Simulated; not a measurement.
## AgB (built on the sites of a database entry of InAg), mode at q = (0.25, -0.5, -0.5) of 112.7i cm⁻¹, pattern of space group no. 98: energy from the parent against largest atomic shift, fitted and tested on a withheld row

System: AgB (built on the sites of a database entry of InAg), mode at q = (0.25, -0.5, -0.5) of 112.7i cm⁻¹, pattern of space group no. 98, 4 B and 4 Ag in the cell. Cell as run: a = 4.046, b = 4.046, c = 6.397 Å, angles 71.6, 71.6, 90.0°, 8 atoms. From the study “What AgB (built on the sites of a database entry of InAg) distorts into”.

Method: DFT PBEsol, scalar-relativistic, plane waves, PAW. Settings shared by all rows: cutoff 420 eV, Methfessel-Paxton occupations, smearing width 0.2 eV. Each path keeps the symmetry of its pattern, so a lower phase may lie along a pattern not tried. The starting cell was built on a prototype and not taken from a measurement, so the phase need not exist.

Computed values, one withheld:

```csv
largest atomic shift (Å),energy from the parent (meV/atom)
0,0.00
0.04,-0.36
0.08,?
0.14,-3.66
0.22,-7.01
0.32,-8.02
0.45,9.57
```

Q: Choose a law, fit it, and give the withheld energy from the parent (largest atomic shift = 0.08 Å).

**Law.** Measured from the parent, where it is zero, the energy is expanded in even powers of the amplitude, as for a mode whose two signs are alike. In symbols, E = c2 u² + c4 u⁴ + c6 u⁶, with energy from the parent in meV/atom.

**Fit.** Least squares on 5 rows gives c2 = -207.285, c4 = 1265.08 and c6 = -39.99.

```csv
largest atomic shift (Å),computed,fit,computed − fit
0.04,-0.36,-0.328,-0.032
0.14,-3.66,-3.577,-0.083
0.22,-7.01,-7.074,0.064
0.32,-8.02,-8.004,-0.016
0.45,9.57,9.569,0.001
```

The quadratic term is negative, so the parent is unstable along this mode; the fit's minimum lies at u = 0.287 Å, 8.51 meV/atom down.

**Prediction.** At largest atomic shift = 0.08 Å the law predicts -1.275 meV/atom. The computed value is -1.38 meV/atom, 0.105 below the prediction. The row lies between fitted rows, so this is an interpolation. The miss is 2.1 times the rms residual of the fit, 0.049.

Measured cost of this study's runs, whether or not they are used above (PBEsol, AgB, cutoff 420 eV), all on 4 threads of Arm Neoverse N1, shared host:

| run | atoms | k-mesh | q-mesh | runs | wall time |
| --- | --- | --- | --- | --- | --- |
| SCF | 2 | 6×6×6 to 16×16×16 | – | 3 | 0.63 to 1.4 s each |
| cell relaxation | 2 | 6×6×6 to 16×16×16 | – | 3 | 2.9 to 5.8 s each |
| DFPT phonons | 2 | 16×16×16 | various | 4 | 16 s to 8.8 min each |
| SCF | 4 | 14×14×14 | – | 22 | 2.7 to 13 s each |
| cell relaxation | 4 | 14×14×14 to 16×16×16 | – | 6 | 15 s to 4.9 min each |
| DFPT phonons | 4 | 14×14×14 to 16×16×16 | – | 3 | 2.8 to 9 min each |
| SCF | 8 | 10×10×10 | – | 7 | 11 to 18 s each |

[Logs are printed without paths, hosts, clocks, repeated set-up lines and the standing remarks that a program may print on its own settings, such as how far it seeks lower states.]

[Hosts, paths, dates, database ids (printed as entryN), source tags and the programs' standing remarks are cut or masked in the printed files.]
